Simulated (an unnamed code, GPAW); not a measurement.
# 1T-MnI2 monolayer in an electric field, part 2 of 2

Aim: the dipole that a field along the normal induces in 1T-MnI2 monolayer.

GPAW 26.7.0 and the unnamed code; unnamed-code plane waves; layer without images along its normal, relaxation of atoms and in-plane cell (the session's first sound run).

So far. Step 2 (Relaxing the atoms): The relaxation lowered the energy of the cell by 0.512 eV.

## 3. The slab's potential

With the geometry fixed, the planar mean of the potential gives the vacuum level on each side.

This step: GPAW, PAW setups; slab in vacuum (GPAW 26.7.0).

The cell differs from the one that the last finished run ended in (c 30.307 → 21.305 Å).

File run.py:

```python
import json
import numpy as np
from ase import Atoms
from gpaw import GPAW, PW

slab = Atoms(
    ['I', 'Mn', 'I'],
    positions=[
        [2.07805, 1.19976, 9.00000],
        [-0.00000, -0.00000, 10.65275],
        [0.00000, 2.39952, 12.30550]],
    cell=[[4.15609, -0.0, 0.0], [-2.07805, 3.59928, 0.0], [0.0, 0.0, 21.3055]],
    pbc=[True, True, False],
    magmoms=[0.0, 4.0, 0.0])

slab.calc = GPAW(mode=PW(400), xc='PBE', kpts={'size': (9, 9, 1), 'gamma': True},
                 occupations={'name': 'fermi-dirac', 'width': 0.05}, nbands='140%',
                 convergence={'density': 1e-05}, maxiter=200,
                 poissonsolver={'dipolelayer': 'xy'},
                 symmetry={'tolerance': 1e-3}, txt='slab.txt')
result = {}
energy = slab.get_potential_energy()
fermi = slab.calc.get_fermi_level()
v = slab.calc.get_electrostatic_potential().mean((0, 1)) - fermi
n = slab.calc.get_pseudo_density().mean((0, 1))
L = slab.cell[2, 2]
z = np.arange(len(v)) * L / len(v)
low, high = slab.positions[:, 2].min(), slab.positions[:, 2].max()
below, above = np.interp([low - 6.8, high + 6.8], z, v)
slopes = [np.interp(x, z, np.gradient(v, z)) for x in (low - 6.8, high + 6.8)]
eps = np.array([[slab.calc.get_eigenvalues(k, s) for k in range(len(slab.calc.get_ibz_k_points()))]
                for s in range(slab.calc.get_number_of_spins())]) - fermi
top, bottom = eps[eps < 0].max(), eps[eps > 0].min()
dipole = slab.get_dipole_moment()[2]
print(f'energy {energy:.4f} eV, Fermi level {fermi:.4f} eV, dipole {dipole:.5f} e A')
print(f'potential 6.8 A off the faces, from the Fermi level: lower {below:.4f} eV, upper {above:.4f} eV')
print(f'slope of the potential there: lower {slopes[0]:.5f}, upper {slopes[1]:.5f} eV/A')
print(f'nearest levels on the mesh: {top:.4f} and {bottom:.4f} eV')
print('magnetic moment', round(slab.get_magnetic_moment(), 3))
result.update(energy=energy, fermi=fermi, dipole=dipole, below=below, above=above, slopes=slopes, edges=[top, bottom],
              z=z.tolist(), v=v.tolist(), n=n.tolist(), positions=slab.positions.tolist(),
              forces=slab.get_forces(apply_constraint=False).tolist(), moments=slab.get_magnetic_moments().tolist())
json.dump(result, open('result.json', 'w'))
```

Launch:

```console
$ OMP_NUM_THREADS=1 OPENBLAS_NUM_THREADS=1 python run.py
```

What it wrote:

```text
energy -13.9273 eV, Fermi level -1.9927 eV, dipole 0.00016 e A
potential 6.8 A off the faces, from the Fermi level: lower 4.8740 eV, upper 4.8740 eV
slope of the potential there: lower -0.00004, upper 0.00004 eV/A
nearest levels on the mesh: -0.5784 and 0.6070 eV
magnetic moment 5.0
```

Numbers from this step:

```yaml
dipole_along_the_normal: 1.64e-4 e·Å
levels_nearest_the_fermi_level_on_the_mesh: -0.5784, 0.6070 eV from the Fermi level
upper_work_function: 4.874 eV
lower_work_function: 4.874 eV
site_moments: 0.08085, 4.274, 0.08085 μB
upper_ionisation_energy: 5.452 eV
sum_of_the_site_moments: 4.436 μB
```

Table of electrostatic potential energy of an electron (without an applied field's), less the Fermi level, planar mean by z:

```tsv
z (Å)	electrostatic potential energy of an electron (without an applied field's), less the Fermi level, planar mean (eV)
0	4.87
1	4.87
2	4.87
3	4.87
4	4.87
5	4.87
6	4.87
7	4.73
8	2.12
9	-14.6
10	-2.58
11	-4.63
12	-10.9
13	-1.52
14	4.51
15	4.85
16	4.87
17	4.87
18	4.87
19	4.87
20	4.87
21	4.87
```

The pseudo valence density, planar mean oscillates, so the rows of the table below give means over windows of 1 Å about each position, cut where the curve ends. Its maxima inside the range that stand out by 2 % of the span (Å: e/Å³): 8.5: 0.258, 9.6: 0.297, 10.7: 1.23, 11.7: 0.297, 12.8: 0.258. Its minima: 8.9: 0.131, 9.8: 0.270, 11.5: 0.270, 12.4: 0.131.

The pseudo valence density, planar mean by z; means over each step:

```tsv
z (Å)	pseudo valence density, planar mean (e/Å³)
5	2.8e-5
6	5.5e-4
7	0.0105
8	0.131
9	0.207
10	0.454
11	0.700
12	0.227
13	0.182
14	0.0255
15	0.00131
16	7.1e-5
```

Site moment by atom:

```tsv
atom	site moment (μB)
I1	0.08
Mn2	4.27
I3	0.08
```

The layer is gapped, so the Fermi level lies somewhere inside the gap, set by smearing and numerics, and these work functions are no property of the material; the band edges below the vacuum level are. The potential is flat to 3.6e-5 eV/Å where it is read, so the vacuum is wide enough. The geometry is the other program's minimum; here the largest force on a free atom is 0.013 eV/Å.

## 4. In a field

A uniform field along the normal polarises the slab; the atoms stay fixed, so this is the electronic response alone.

run.py: that of step 3 with these lines changed.

```diff
@@ -4,2 +4,3 @@
 from gpaw import GPAW, PW
+from gpaw.external import ConstantElectricField
 
@@ -19,2 +20,3 @@
                  poissonsolver={'dipolelayer': 'xy'},
+                 external=ConstantElectricField(-0.2, [0, 0, 1]),
                  symmetry={'tolerance': 1e-3}, txt='slab.txt')
```

What it wrote:

```text
energy -13.9361 eV, Fermi level -1.9941 eV, dipole -0.08828 e A
potential 6.8 A off the faces, from the Fermi level: lower 4.3424 eV, upper 5.4102 eV
slope of the potential there: lower -0.00004, upper 0.00004 eV/A
nearest levels on the mesh: -0.5780 and 0.6064 eV
magnetic moment 5.0
```

This step gave:

```
dipole along the normal                                         : -0.08828 e·Å
levels nearest the Fermi level on the mesh                      : -0.5780, 0.6064 eV from the Fermi level
site moments                                                    : 0.08231, 4.274, 0.07938 μB
potential below the slab, the applied field's own ramp left out : 4.342 eV from the Fermi level
potential above the slab, the applied field's own ramp left out : 5.410 eV from the Fermi level
```

Table of electrostatic potential energy of an electron (without an applied field's), less the Fermi level, planar mean by z:

```tsv
z (Å)	electrostatic potential energy of an electron (without an applied field's), less the Fermi level, planar mean (eV)
0	4.88
1	4.34
2	4.34
3	4.34
4	4.34
5	4.34
6	4.34
7	4.21
8	1.66
9	-14.9
10	-2.69
11	-4.58
12	-10.7
13	-1.10
14	5.02
15	5.39
16	5.41
17	5.41
18	5.41
19	5.41
20	5.41
21	5.30
```

Force by atom:

```tsv
atom	x (eV/Å)	y (eV/Å)	z (eV/Å)	size
I1	0.0000	-0.0003	0.0175	0.0175
Mn2	0.0000	0.0000	-0.0634	0.0634
I3	0.0000	0.0003	0.0463	0.0463
```

The dipole is now -0.0883 e Å, against 1.6e-4 in the run without a field.

## 5. Field on

run.py: that of step 4 with these lines changed.

```diff
@@ -20,3 +20,3 @@
                  poissonsolver={'dipolelayer': 'xy'},
-                 external=ConstantElectricField(-0.2, [0, 0, 1]),
+                 external=ConstantElectricField(-0.1, [0, 0, 1]),
                  symmetry={'tolerance': 1e-3}, txt='slab.txt')
```

What it wrote:

```text
energy -13.9295 eV, Fermi level -1.9930 eV, dipole -0.04412 e A
potential 6.8 A off the faces, from the Fermi level: lower 4.6076 eV, upper 5.1414 eV
slope of the potential there: lower -0.00004, upper 0.00004 eV/A
nearest levels on the mesh: -0.5784 and 0.6067 eV
magnetic moment 5.0
```

This step gave:

| Item | Value |
| --- | --- |
| dipole along the normal | -0.04412 e·Å |
| levels nearest the Fermi level on the mesh | -0.5784, 0.6067 eV from the Fermi level |
| site moments | 0.08158, 4.274, 0.08011 μB |
| potential below the slab, the applied field's own ramp left out | 4.608 eV from the Fermi level |
| potential above the slab, the applied field's own ramp left out | 5.141 eV from the Fermi level |

Electrostatic potential energy of an electron (without an applied field's), less the Fermi level, planar mean against z:

```tsv
z (Å)	electrostatic potential energy of an electron (without an applied field's), less the Fermi level, planar mean (eV)
0	4.87
1	4.61
2	4.61
3	4.61
4	4.61
5	4.61
6	4.60
7	4.47
8	1.89
9	-14.7
10	-2.64
11	-4.60
12	-10.8
13	-1.31
14	4.77
15	5.12
16	5.14
17	5.14
18	5.14
19	5.14
20	5.14
21	5.09
```

The dipole is now -0.0441 e Å, against 1.6e-4 in the run without a field.

## 6. Field on

run.py: that of step 5 with these lines changed.

```diff
@@ -20,3 +20,3 @@
                  poissonsolver={'dipolelayer': 'xy'},
-                 external=ConstantElectricField(-0.1, [0, 0, 1]),
+                 external=ConstantElectricField(-0.05, [0, 0, 1]),
                  symmetry={'tolerance': 1e-3}, txt='slab.txt')
```

What it wrote:

```text
energy -13.9278 eV, Fermi level -1.9927 eV, dipole -0.02206 e A
potential 6.8 A off the faces, from the Fermi level: lower 4.7407 eV, upper 5.0075 eV
slope of the potential there: lower -0.00004, upper 0.00004 eV/A
nearest levels on the mesh: -0.5785 and 0.6068 eV
magnetic moment 5.0
```

Table of electrostatic potential energy of an electron (without an applied field's), less the Fermi level, planar mean by z:

```tsv
z (Å)	electrostatic potential energy of an electron (without an applied field's), less the Fermi level, planar mean (eV)
0	4.87
1	4.74
2	4.74
3	4.74
4	4.74
5	4.74
6	4.73
7	4.60
8	2.00
9	-14.7
10	-2.61
11	-4.62
12	-10.9
13	-1.41
14	4.64
15	4.99
16	5.01
17	5.01
18	5.01
19	5.01
20	5.01
21	4.98
```

## 7. Field on

run.py: that of step 6 with these lines changed.

```diff
@@ -20,3 +20,3 @@
                  poissonsolver={'dipolelayer': 'xy'},
-                 external=ConstantElectricField(-0.05, [0, 0, 1]),
+                 external=ConstantElectricField(0.05, [0, 0, 1]),
                  symmetry={'tolerance': 1e-3}, txt='slab.txt')
```

What it wrote:

```text
energy -13.9278 eV, Fermi level -1.9927 eV, dipole 0.02206 e A
potential 6.8 A off the faces, from the Fermi level: lower 5.0075 eV, upper 4.7406 eV
slope of the potential there: lower -0.00004, upper 0.00004 eV/A
nearest levels on the mesh: -0.5785 and 0.6068 eV
magnetic moment 5.0
```

## 8. Field on

run.py: that of step 7 with these lines changed.

```diff
@@ -20,3 +20,3 @@
                  poissonsolver={'dipolelayer': 'xy'},
-                 external=ConstantElectricField(0.05, [0, 0, 1]),
+                 external=ConstantElectricField(0.1, [0, 0, 1]),
                  symmetry={'tolerance': 1e-3}, txt='slab.txt')
```

What it wrote:

```text
energy -13.9295 eV, Fermi level -1.9930 eV, dipole 0.04413 e A
potential 6.8 A off the faces, from the Fermi level: lower 5.1414 eV, upper 4.6076 eV
slope of the potential there: lower -0.00004, upper 0.00004 eV/A
nearest levels on the mesh: -0.5784 and 0.6067 eV
magnetic moment 5.0
```

The dipole is now 0.0441 e Å, against 1.6e-4 in the run without a field.

## 9. Field on

run.py: that of step 8 with these lines changed.

```diff
@@ -20,3 +20,3 @@
                  poissonsolver={'dipolelayer': 'xy'},
-                 external=ConstantElectricField(0.1, [0, 0, 1]),
+                 external=ConstantElectricField(0.2, [0, 0, 1]),
                  symmetry={'tolerance': 1e-3}, txt='slab.txt')
```

What it wrote:

```text
energy -13.9361 eV, Fermi level -1.9941 eV, dipole 0.08826 e A
potential 6.8 A off the faces, from the Fermi level: lower 5.4101 eV, upper 4.3424 eV
slope of the potential there: lower -0.00004, upper 0.00004 eV/A
nearest levels on the mesh: -0.5780 and 0.6064 eV
magnetic moment 5.0
```

The electrostatic potential energy of an electron (without an applied field's), less the Fermi level, planar mean by z:

z (Å), electrostatic potential energy of an electron (without an applied field's), less the Fermi level, planar mean (eV) and a bar from the least value:
```
      0.0        4.9 #############################
      0.5        5.4 ##############################
      1.0        5.4 ##############################
      1.5        5.4 ##############################
      2.0        5.4 ##############################
      2.5        5.4 ##############################
      3.0        5.4 ##############################
      3.5        5.4 ##############################
      4.0        5.4 ##############################
      4.5        5.4 ##############################
      5.0        5.4 ##############################
      5.5        5.4 ##############################
      6.0        5.4 ##############################
      6.5        5.4 ##############################
      7.0        5.2 ##############################
      7.5        4.7 #############################
      8.0        2.6 ##########################
      8.5       -5.1 ##############
      9.0      -14.3 
      9.5       -6.6 ############
     10.0       -2.5 ##################
     10.5       -6.2 ############
     11.0       -4.7 ###############
     11.5       -3.0 #################
     12.0      -11.2 #####
     12.5      -12.9 ##
     13.0       -1.9 ###################
     13.5        2.8 ##########################
     14.0        4.0 ############################
     14.5        4.3 ############################
     15.0        4.3 ############################
     15.5        4.3 ############################
     16.0        4.3 ############################
     16.5        4.3 ############################
     17.0        4.3 ############################
     17.5        4.3 ############################
     18.0        4.3 ############################
     18.5        4.3 ############################
     19.0        4.3 ############################
     19.5        4.3 ############################
     20.0        4.3 ############################
     20.5        4.3 ############################
     21.0        4.5 #############################
```

The dipole is now 0.0883 e Å, against 1.6e-4 in the run without a field.

## 10. In a field

run.py: that of step 9 with these lines changed.

```diff
@@ -20,3 +20,3 @@
                  poissonsolver={'dipolelayer': 'xy'},
-                 external=ConstantElectricField(0.2, [0, 0, 1]),
+                 external=ConstantElectricField(0.3, [0, 0, 1]),
                  symmetry={'tolerance': 1e-3}, txt='slab.txt')
```

What it wrote:

```text
energy -13.9471 eV, Fermi level -1.9959 eV, dipole 0.13244 e A
potential 6.8 A off the faces, from the Fermi level: lower 5.6803 eV, upper 4.0782 eV
slope of the potential there: lower -0.00005, upper 0.00003 eV/A
nearest levels on the mesh: -0.5773 and 0.6059 eV
magnetic moment 5.0
```

The dipole is now 0.132 e Å, against 1.6e-4 in the run without a field.

## 11. The series

The members are put on one axis.

This step: induced dipole against applied field (GPAW 26.7.0).

The dipole along the normal by field:

```tsv
field (V/Å)	dipole along the normal (e·Å)
-0.200	-0.0883
-0.100	-0.0441
-0.050	-0.0221
0.000	1.6e-4
0.050	0.0221
0.100	0.0441
0.200	0.0883
0.300	0.132
```

## 12. A changed run

One more run, with changed settings.

This step: GPAW, PAW setups; slab in vacuum (GPAW 26.7.0).

run.py: that of step 10 with these lines changed.

```diff
@@ -4,3 +4,2 @@
 from gpaw import GPAW, PW
-from gpaw.external import ConstantElectricField
 
@@ -16,7 +15,6 @@
 
-slab.calc = GPAW(mode=PW(400), xc='PBE', kpts={'size': (9, 9, 1), 'gamma': True},
+slab.calc = GPAW(mode=PW(400), xc='pbe96', kpts={'size': (9, 9, 1), 'gamma': True},
                  occupations={'name': 'fermi-dirac', 'width': 0.05}, nbands='140%',
-                 convergence={'density': 1e-05}, maxiter=200,
+                 convergence={'density': 1e-05}, maxiter=75,
                  poissonsolver={'dipolelayer': 'xy'},
-                 external=ConstantElectricField(0.3, [0, 0, 1]),
                  symmetry={'tolerance': 1e-3}, txt='slab.txt')
```

What it wrote:

```text
NameError: Unknown functional: pbe96.
```

The program refused the input before any cycle.

The program's message: “NameError: Unknown functional: pbe96.”

The change that led to it: xc = "pbe96".

## 13. Results

- work function, both faces (Fermi level placed in the gap by the smearing): 4.87 eV
- ionisation energy from the upper face (highest filled level on the mesh): 5.45 eV
- electron affinity from the upper face (lowest empty Kohn-Sham level on the mesh): 4.27 eV
- dipole along the normal: 1.6e-4 e Å, near the numerical noise
- induced dipole per field: 0.441 e Å per V/Å
- out-of-plane polarisability per area, α/(ε0 A): 5.34 Å

The field induces 0.441 e Å per V/Å, a polarisable thickness α/(ε0 A) of 5.34 Å beside 3.31 Å between the outermost nuclei. A perfect conductor would give the distance between its two image planes; a dielectric of thickness t gives t(1 - 1/ε). The levels nearest the Fermi level on the mesh lie 1.19 eV apart, so the slab is gapped there: the smearing puts the Fermi level inside the gap, and from either face the ionisation energy is the work function plus 0.58 eV. Both are Kohn-Sham levels on the mesh, and semilocal gaps are too small, so the affinity tends to come out too large and the ionisation energy too small. The induced dipole is linear in the field over this range. The starting lattice was a guess from atomic radii; the relaxation moved it by 9 %. With elements this heavy, spin-orbit coupling can move band edges by tenths of an eV. One magnetic start was tried; another order may lie lower. The layer's cell and atoms come from the relaxation; spin-orbit coupling and temperature are left out.

[Logs are printed without paths, hosts, clocks, repeated set-up lines and the standing remarks that a program may print on its own settings, such as how far it seeks lower states.]

[Hosts, paths, dates, database ids (printed as entryN), source tags and the programs' standing remarks are cut or masked in the printed files.]
